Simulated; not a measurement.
# Glassy 67SiO2-33BaO (mol %) (131 atoms): where an added charge goes, part 2 of 4

Does an extra electron or hole in glassy 67SiO2-33BaO (mol %) (131 atoms) stay spread out, or do the atoms trap it?

Kohn-Sham DFT, RPBE, PAW (set soft_2), plane waves.

The cell: 33 Si, 16 Ba and 82 O. The quench rate of 50 K/ps is orders of magnitude faster than experiment. The starting topology of bonds comes from the classical model. The Brillouin zone is sampled at Γ only, in a cell whose shortest periodic width is 13 Å. No spin–orbit coupling is included.

So far. Step 2 (Single point at the start): The r.m.s. force at the start is 1.0 eV/Å. Step 3 (Relaxation): The relaxation converged after 13 steps, 8.83 eV below its start, with a largest force component of 0.033 eV/Å.

**4. Single point at the relaxed geometry**

One more single point at the end of the walk gives the fuller output and checks the residual forces.

input.yaml

```yaml
crystal:
  lattice:
    - [12.71338, 0.0, 0.0]
    - [0.0, 12.71338, 0.0]
    - [0.0, 0.0, 12.71338]
  atoms:
    - { symbol: Si, position: [0.66533, 0.30105, 0.71963] }
    - { symbol: Si, position: [0.17867, 0.08098, 0.99021] }
    - { symbol: Si, position: [0.47494, 0.21908, 0.57149] }
    - { symbol: Si, position: [0.84587, 0.83554, 0.34456] }
    - { symbol: Si, position: [0.47361, 0.11519, 0.97207] }
    - { symbol: Si, position: [0.80663, 0.44511, 0.47033] }
    [... 119 atom lines left out ...]
    - { symbol: O, position: [0.33103, 0.88285, 0.43273] }
    - { symbol: O, position: [0.68336, 0.45233, 0.49564] }
    - { symbol: O, position: [0.98025, 0.22605, 0.1055] }
    - { symbol: O, position: [0.41178, 0.96329, 0.78115] }
    - { symbol: O, position: [0.11591, 0.15926, 0.91023] }
    - { symbol: O, position: [0.64416, 0.21475, 0.81407] }
kpoints:
  mp_grid: { grid: [1, 1, 1] }
hamiltonian:
  xc: rpbe
scf:
  occupations: { method: fermi_dirac, width: 0.05 }
output:
  forces: true
  stress: true
  populations: intrinsic
  dos:
    method: { smearing: { sigma: 0.15 } }
    de: 0.1
    projected: { site_lists: { Ba: [Ba], O: [O], Si: [Si] } }
  eigenvalues: true
  write_density: true
  write_potential: true
  volumetric_format: npy
  elf: true
```

Run with:

```sh
$ dft run input.yaml --threads 4 --pin off --max-ram 15872MiB --backend cpu --events-out ev --progress --plain --runs-dir out
```

Numbers of over 12 decimals in the logs are rounded to 6 here.

The program printed:

```text
[...]
Crystal: 131 atoms, lattice volume = 2054.864 Å³
Basis set: ecut = 420 eV, 40243 PW (Γ), exchange–correlation on 180×180×180 points (8 copies of the dense FFT grid, shifted against one another)
Bands: 523, of which v1, the nominal top of the filled ones, is band 392 counted from 1 (391 counted from 0)
Symmetry: 1 space group operations
[...]
k-points: 1
[...]
SCF iter   1: F=—  HF=-163269.800846 eV  |F-HF|=—  |Δ(HF+E_count)|=         —  Δρ=3.82e-3  dr2=3.30e-1  ethr=1.77e-3  ⟨swp⟩=6.0  Hψ=2465  notcnv=0  defer=104
[...]
SCF iter  10: F=-163269.778976 eV  HF=-163269.778976 eV  |F-HF|=1.34e-8  |Δ(HF+E_count)|=   8.93e-9  Δρ=8.14e-7  dr2=1.40e-8  ethr=1.28e-11  ⟨swp⟩=8.0  Hψ=3082  notcnv=0
SCF 1 converged in 10 iterations: F = -163269.778976 eV  dr2 = 1.40e-8
[...]
SCF converged after 10 iterations
Free energy (F): -163269.778976 eV
[...]
Internal energy: -163269.778976 eV  (E = F + TS)
E sigma→0 (E₀):  -163269.778976 eV
Fermi energy:    7.022207 eV
[...]
--- Forces (eV/Å), atoms counted from 1 ---
  atom   1  Si     0.00282664    -0.03375258     0.01404057
  atom   2  Si    -0.01103552    -0.00722670     0.00387907
  atom   3  Si     0.00681909     0.00035898     0.00246050
  atom   4  Si     0.00395279     0.01931257    -0.01660788
  atom   5  Si    -0.00964220    -0.01663782    -0.00800477
  atom   6  Si    -0.00370968    -0.00629409    -0.01137940
  atom   7  Si     0.00262752     0.02145695    -0.01149508
  atom   8  Si     0.01822883     0.00837007    -0.00727113
  atom   9  Si     0.00427269    -0.00522150     0.00463028
  atom  10  Si     0.00723730    -0.01250422     0.00161429
  atom  11  Si    -0.00337235     0.00092956    -0.00138829
  atom  12  Si     0.00604116    -0.02574931     0.02425108
  atom  13  Si     0.01611558    -0.00644239     0.00909946
  atom  14  Si     0.01353914     0.00831628     0.00270857
[...]
atom 130  O     -0.00657822    -0.00649305    -0.00316734
  atom 131  O      0.00497357     0.02579517    -0.02015599
  max |Σ_I F_I| component: 3.51e-5 eV/Å
--- Stress (GPa, compression-positive) ---
        4.358542      -0.561774       0.098752
       -0.561774       0.658423      -0.095860
        0.098751      -0.095859       2.332705
  P = ⅓ Tr σ = 2.4499 GPa (24.499 kbar)
--- Band table (eV) ---
[...]
--- intrinsic populations: 131 sites ---
  site symbol       q [e]
     0     Si      2.2711
     1     Si      2.3834
     2     Si      2.3608
[...]
130      O      6.9116
  spilling = -0.000000 (of n_electrons = 784.000000)
```

It took 51 s on 4 threads of Arm Neoverse V2, shared host; peak memory 3 GiB.

Numbers from this run:

| Item | Value |
| --- | --- |
| free energy | -163269.7790 eV |
| free energy per atom | -1246.3342 eV/atom |
| SCF cycles | 10 |
| pressure | 2.45 GPa |
| r.m.s. force component | 0.00997 eV/Å |
| longest force | 0.04281 eV/Å |
| Fermi energy | 7.022 eV |
| gap (highest filled to lowest empty level) | 3.871 eV |

Intrinsic-atomic-orbital charges by element and coordination:

```csv
element,coordination,atoms,mean charge (e),spread,least,most
Ba,all,16,1.84,0.017,1.81,1.87
Ba,6,1,1.81,0,1.81,1.81
Ba,7,6,1.83,0.0119,1.82,1.85
Ba,8,6,1.84,0.0152,1.82,1.87
Ba,9,1,1.86,0,1.86,1.86
Ba,10,1,1.86,0,1.86,1.86
Ba,12,1,1.86,0,1.86,1.86
O,all,82,-1.02,0.130,-1.26,-0.880
O,2,15,-0.927,0.0777,-1.15,-0.880
O,3,41,-1.01,0.121,-1.22,-0.893
O,4,24,-1.10,0.124,-1.26,-0.917
O,5,2,-1.07,0.144,-1.22,-0.927
Si,all,33,1.65,0.0654,1.51,1.77
```

States in the cell by windows of 1 eV, zero at the Fermi level; the larger projections on atomic orbitals stand beside the total:

```
from (eV)  to (eV)  total   O p  Si p
      -10       -9   23.3  16.7   3.1
       -9       -8   35.0  26.7   6.5
       -8       -7   14.1  10.9   2.2
       -7       -6   64.6  51.7   6.3
       -6       -5   87.0  75.8   4.8
       -5       -4   93.7  86.3   2.3
       -4       -3   93.7  86.9   2.0
       -3       -2   45.5  42.8   0.8
       -2       -1    1.7   1.6   0.0
       -1        1    0.0   0.0   0.0
        1        2    1.7   0.0   0.0
        2        3    8.6   0.4   0.5
        3        4   45.5   2.4   5.1
        4        5   69.5   3.8  10.7
```

Between -26 and -10 eV lie 293 more states.

The stored curve holds about 752 of the 784 electrons; the rest, give or take the few that broadening carries across the Fermi level, lie in deeper levels below its range.

The levels nearest the highest filled one (over half full), pooled over k-points and spins:

```
level less the highest filled one (eV)  occupation
                                -0.546           2
                                -0.446           2
                                -0.388           2
                                -0.203           2
                               -0.0927           2
                                     0           2
                                  3.87           0
                                  4.58           0
                                  4.76           0
                                  4.84           0
                                  4.96           0
                                  5.02           0
```

Electrostatic potential energy in the ac plane at fractional y = 0.144, with atoms of Si and Ba and O within 0.2 Å of it. With pseudopotentials it is smooth inside the atoms' cores, unlike the true potential.

Ten even steps from '0' (-38 eV) to '9' (11 eV), each cell a mean:
```
899866667999997400058999999999754357
797202788999986532478999999998520014
798313899999974478889988899997410013
899989887678998899999865689998742236
999998753235899999998754578999887778
999998631014789999999877789999999999
888888742235799999999998999999999998
223688876678885458999999999999999985
000378998889971017899999999999997762
101445899999996457789999999988850014
766200499999999877789999975677751137
998512689999999988899999720068888899
998532478999999996479999852489999999
876100058999999997579888899999999999
335300168999999999998755689999999997
568766789998889999987533578999999888
999998999876667889988655678997457888
999999998753224789999888889983004889
999999998742113689999999999996237899
999999999864346789999999999998778899
999999987888788899999999999998878899
999999720279999999999999999535889999
999998721389999887767999998314899999
999987667899998632467999999878988889
```
Columns run along a (12.7 Å; values clipped at the 3rd and 97th percentile), rows up along c (12.7 Å). Atoms in or near the plane, at fractional coordinates: Si at (0.13, 0.42), Si at (0.03, 0.63), Ba at (0.91, 0.90), O at (0.23, 0.08), O at (0.91, 0.58), O at (0.85, 0.26), O at (0.73, 0.51), O at (0.13, 0.55), O at (0.12, 0.91).

ELF in the ac plane at fractional y = 0.144, with atoms of Si and Ba and O within 0.2 Å of it. It is the smooth field of the valence electrons, not physical close to the nuclei.

Values, 13 rows by 16 columns, each cell a mean:
```
0.23 0.70 0.69 0.32 0.09 0.24 0.65 0.36 0.23 0.13 0.03 0.05 0.14 0.49 0.65 0.72
0.29 0.76 0.69 0.23 0.12 0.41 0.80 0.60 0.13 0.15 0.28 0.13 0.08 0.67 0.46 0.74
0.04 0.15 0.24 0.72 0.78 0.37 0.26 0.15 0.03 0.33 0.69 0.26 0.11 0.16 0.53 0.37
0.14 0.11 0.24 0.82 0.80 0.40 0.40 0.37 0.04 0.09 0.16 0.07 0.02 0.01 0.04 0.07
0.14 0.26 0.27 0.22 0.24 0.37 0.77 0.75 0.19 0.03 0.02 0.05 0.07 0.22 0.62 0.50
0.31 0.74 0.70 0.55 0.02 0.19 0.50 0.47 0.28 0.06 0.27 0.64 0.55 0.42 0.67 0.76
0.13 0.55 0.68 0.29 0.02 0.01 0.19 0.63 0.74 0.25 0.43 0.70 0.74 0.26 0.40 0.27
0.74 0.40 0.14 0.18 0.09 0.01 0.21 0.70 0.65 0.29 0.40 0.36 0.33 0.07 0.04 0.54
0.75 0.45 0.12 0.13 0.11 0.34 0.24 0.09 0.09 0.63 0.87 0.46 0.18 0.53 0.35 0.46
0.13 0.05 0.02 0.05 0.64 0.82 0.81 0.16 0.06 0.19 0.36 0.13 0.57 0.66 0.71 0.19
0.08 0.01 0.14 0.28 0.44 0.77 0.72 0.11 0.05 0.05 0.01 0.06 0.22 0.50 0.39 0.13
0.40 0.04 0.52 0.72 0.69 0.17 0.07 0.12 0.48 0.43 0.05 0.51 0.73 0.59 0.22 0.50
0.11 0.14 0.40 0.69 0.63 0.10 0.12 0.31 0.77 0.63 0.07 0.47 0.78 0.55 0.15 0.19
```
Columns run along a (12.7 Å), rows up along c (12.7 Å). Atoms in or near the plane, at fractional coordinates: Si at (0.13, 0.42), Si at (0.03, 0.63), Ba at (0.91, 0.90), O at (0.23, 0.08), O at (0.91, 0.58), O at (0.85, 0.26), O at (0.73, 0.51), O at (0.13, 0.55), O at (0.12, 0.91).

The highest filled and lowest empty levels differ by 3.87 eV (at Γ alone); a semilocal functional tends to put such gaps too low. In a disordered cell it changes from sample to sample, and tail or defect levels can set it. Mean intrinsic-atomic-orbital charges: Ba +1.84, O -1.02, Si +1.65 e.

**5. An extra electron, atoms held**

The electron count changes by one with the atoms held: a vertical process, on a uniform background, with spin and a narrow Fermi–Dirac smearing. Its energy against the neutral cell hangs on the program's zero of potential.

input.yaml

```yaml
crystal:
  lattice:
    - [12.71338, 0.0, 0.0]
    - [0.0, 12.71338, 0.0]
    - [0.0, 0.0, 12.71338]
  atoms:
    [... the 131 atom lines of step 4 ...]
total_charge: -1
kpoints:
  mp_grid: { grid: [1, 1, 1] }
hamiltonian:
  xc: rpbe
scf:
  occupations: { method: fermi_dirac, width: 0.01 }
  lower_state_search: "off"
output:
  forces: true
  stress: true
  populations: true
  dos:
    method: { smearing: { sigma: 0.08 } }
    de: 0.1
    projected: { site_lists: { Ba: [Ba], O: [O], Si: [Si] } }
  eigenvalues: true
  write_density: true
  write_potential: true
  volumetric_format: npy
magnetization:
  spin_polarized: true
  initial_magnetization: 1
```

The program printed:

```text
[...]
Crystal: 131 atoms, lattice volume = 2054.864 Å³
Basis set: ecut = 420 eV, 40243 PW (Γ), exchange–correlation on 180×180×180 points (8 copies of the dense FFT grid, shifted against one another)
Bands: 524, of which v1, the nominal top of the filled ones, is band 393 counted from 1 (392 counted from 0)
Symmetry: 1 space group operations
[...]
k-points: 1
[...]
Starting moments: Σ|m| = 1 μB on 131 of 131 sites
[...]
SCF iter   1: F=—  HF=-163325.348104 eV  |F-HF|=—  |Δ(HF+E_count)|=         —  Δρ=3.69e-2 (↑3.66e-2 ↓3.69e-2)  dr2=2.04e2  dr2_m=2.75e-2  M=1.000 μB ∫|m|=1.038 μB  β_m=1.00  ethr=3.10e-3  ⟨swp⟩=7.0  Hψ=5358  notcnv=0  defer=232
[...]
spin=Collinear: Resta preconditioning applied to the charge; magnetization (m = ρ↑ − ρ↓) channel mixes plain (no charge-response kernel on spin).
SCF iter   2: F=—  HF=-163289.755874 eV  |F-HF|=—  |Δ(HF+E_count)|=         —  Δρ=2.26e-2 (↑2.26e-2 ↓2.26e-2)  dr2=9.62e1  dr2_m=1.09e-2  M=1.000 μB ∫|m|=1.083 μB  β_m=0.30  ethr=3.10e-3  ⟨swp⟩=3.0  Hψ=1950  notcnv=0  defer=252
[...]
SCF iter   7: F=—  HF=-163260.806225 eV  |F-HF|=—  |Δ(HF+E_count)|=   1.53e-1  Δρ=6.78e-4 (↑6.78e-4 ↓6.36e-4)  dr2=3.51e-2  dr2_m=1.08e-3  M=0.992 μB ∫|m|=1.048 μB  β_m=0.30  ethr=4.53e-5  ⟨swp⟩=12.0  Hψ=1650  notcnv=0  defer=252
[...]
spin-set hold released at iteration 7 (site moments contracting): the magnetisation degrees of freedom join the quasi-Newton model from the next iteration; the mixer history was flushed
SCF iter   8: F=—  HF=-163260.821502 eV  |F-HF|=—  |Δ(HF+E_count)|=   1.53e-2  Δρ=5.08e-4 (↑5.08e-4 ↓4.73e-4)  dr2=2.01e-2  dr2_m=6.64e-4  M=0.990 μB ∫|m|=1.048 μB  β_m=0.65  ethr=4.47e-6  ⟨swp⟩=7.0  Hψ=1243  notcnv=0  defer=252
[...]
SCF iter  18: F=-163260.857875 eV  HF=-163260.857875 eV  |F-HF|=1.32e-8  |Δ(HF+E_count)|=   1.59e-8  Δρ=3.65e-7 (↑3.65e-7 ↓3.06e-7)  dr2=1.48e-8  dr2_m=2.86e-10  M=0.960 μB ∫|m|=1.023 μB  ethr=1.27e-11  ⟨swp⟩=6.5  Hψ=5794  notcnv=0
SCF 1 converged in 18 iterations: F = -163260.857875 eV  dr2 = 1.48e-8
[...]
SCF converged after 18 iterations
Magnetization: 0.9595 μB (392.9798 up, 392.0202 down)
Absolute magnetization: 1.0262 μB (∫|ρ↑−ρ↓|, with the PAW one-centre terms)
[...]
Per-site moments (μB) at R_I (Å): [(0.00124802, 0.669936), (0.000359975, 0.665117), (0.00103146, 0.654721), (0.000589365, 0.666942), (0.00104617, 0.663493), [...]
Free energy (F): -163260.857875 eV
[...]
Internal energy: -163260.855897 eV  (E = F + TS)
E sigma→0 (E₀):  -163260.856886 eV
Entropy (-TS):   -0.001978 eV (-0.015 meV/atom)
Fermi energy:    8.917991 eV
[...]
--- Forces (eV/Å), atoms counted from 1 ---
  atom   1  Si    -0.10139593     0.01899252     0.02075041
  atom   2  Si     0.04162131     0.00507904     0.01009891
  atom   3  Si     0.00249385     0.04708353    -0.00459692
  atom   4  Si    -0.00974509    -0.01973018    -0.05520033
  atom   5  Si    -0.07265891     0.00018930     0.00562090
  atom   6  Si    -0.06758414    -0.00438577    -0.06356323
  atom   7  Si    -0.00816418     0.00406808    -0.05477347
  atom   8  Si     0.05033983    -0.04600886    -0.00797514
  atom   9  Si    -0.10398694    -0.01523858     0.05705962
  atom  10  Si     0.08804426    -0.00523534     0.02762905
  atom  11  Si     0.13029282    -0.02459230     0.07319179
  atom  12  Si    -0.04546406    -0.00792688     0.03553185
  atom  13  Si    -0.02517439     0.00479345     0.00023507
  atom  14  Si     0.01159212     0.04973246     0.00299907
[...]
atom 130  O     -0.05545657    -0.02302345     0.00579061
  atom 131  O      0.03819874    -0.00379684     0.01009350
  max |Σ_I F_I| component: 3.89e-5 eV/Å
--- Stress (GPa, compression-positive) ---
        4.430277      -0.511728       0.112894
       -0.511727       0.807663      -0.077935
        0.112893      -0.077934       2.415745
  P = ⅓ Tr σ = 2.5512 GPa (25.512 kbar)
--- Band table (eV) ---
[...]
--- Löwdin populations: 131 sites ---
  site symbol       q [e]    m [muB]
     0     Si      2.2595     0.0068
     1     Si      2.3643     0.0015
     2     Si      2.3474     0.0069
[...]
130      O      6.8122     0.0019
  spilling = 0.014374 (of n_electrons = 785.000000)
```

Run time: 2.3 min. Hardware: 4 threads; peak memory 5.2 GiB; 8.9 min of CPU time.

An extra electron, atoms held: the energy stands 8.92 eV above that of the reference, with a moment of 0.96 μB.

The levels nearest the highest filled one (over half full), pooled over k-points and spins:

```
level less the highest filled one (eV)  occupation
                                 -3.97           1
                                 -3.87           1
                                 -3.87           1
                                     0        0.98
                                0.0776        0.02
                                 0.626           0
                                 0.884           0
                                 0.907           0
```

Spin density in the ac plane at fractional y = 0.144, with atoms of Si and Ba and O within 0.2 Å of it.

Values in units of 1e-3 e/Å³, 13 rows by 16 columns, each cell a mean:
```
 0.1  0.0  0.3  0.1  0.3  0.2  0.3  0.3  0.4  0.2  0.3  0.3  0.1  0.1  0.1  0.1
 0.0 -0.1  0.3  0.0  0.0  0.0 -0.2  0.0  0.5  0.3  0.6  0.5  0.2  0.2  0.4  0.2
 0.2  0.2  0.2 -0.1  0.6  0.2  0.0  0.3  0.5  0.4  0.2  0.5  0.3  0.3  0.3  0.3
 0.7  1.4  1.8  0.9  0.0  0.1  0.0  0.2  0.4  0.4  0.5  0.6  0.5  0.5  0.6  0.7
 0.6  2.3  1.6  1.1  0.4  0.1  0.6  1.0  0.6  0.5  0.4  0.4  0.4  0.3  0.3  0.4
 0.6  1.0  2.0  0.2  0.5  0.4  0.2  0.2  1.1  0.8  0.2  0.2  0.2  0.1  1.0  0.7
 0.3  0.5  1.0  1.4  0.8  0.5  0.4  0.0  0.0  0.1  0.0  0.7  0.3  0.3  0.1  0.1
 0.3  0.6  1.4  2.3  0.8  0.6  0.6  0.2 -0.1  0.0  0.0  0.0  0.2  0.4  0.4  0.1
 0.3  0.6  1.7  0.7  0.3  0.5  1.0  1.1  0.7  0.1  0.0  0.2  0.2  0.1  0.3  0.1
 0.3  0.4  0.6  0.4  0.1  0.4  0.6  1.5  1.0  0.3  0.2  0.3  0.1  1.0  0.5  0.4
 0.2  0.2  0.3  0.2  0.2  0.6  0.3  1.0  0.6  0.3  0.2  0.2  0.1  0.1  0.2  0.2
 0.1  0.2  0.1 -0.1  0.1  0.1  0.5  0.5  0.1  0.1  0.1  0.0  0.2  0.1  0.3  0.2
 0.2  0.2  0.0  0.4  0.1  0.3  1.1  0.8  0.0  0.0  0.1  0.1 -0.1  0.0  0.2  0.3
```
Columns run along a (12.7 Å), rows up along c (12.7 Å). Atoms in or near the plane, at fractional coordinates: Si at (0.13, 0.42), Si at (0.03, 0.63), Ba at (0.91, 0.90), O at (0.23, 0.08), O at (0.91, 0.58), O at (0.85, 0.26), O at (0.73, 0.51), O at (0.13, 0.55), O at (0.12, 0.91).

(Continued in part 3 of 4.)

[Logs are printed without paths, hosts, clocks, repeated set-up lines and the standing remarks that a program may print on its own settings, such as how far it seeks lower states.]

[Hosts, paths, dates, database ids (printed as entryN), source tags and the programs' standing remarks are cut or masked in the printed files.]
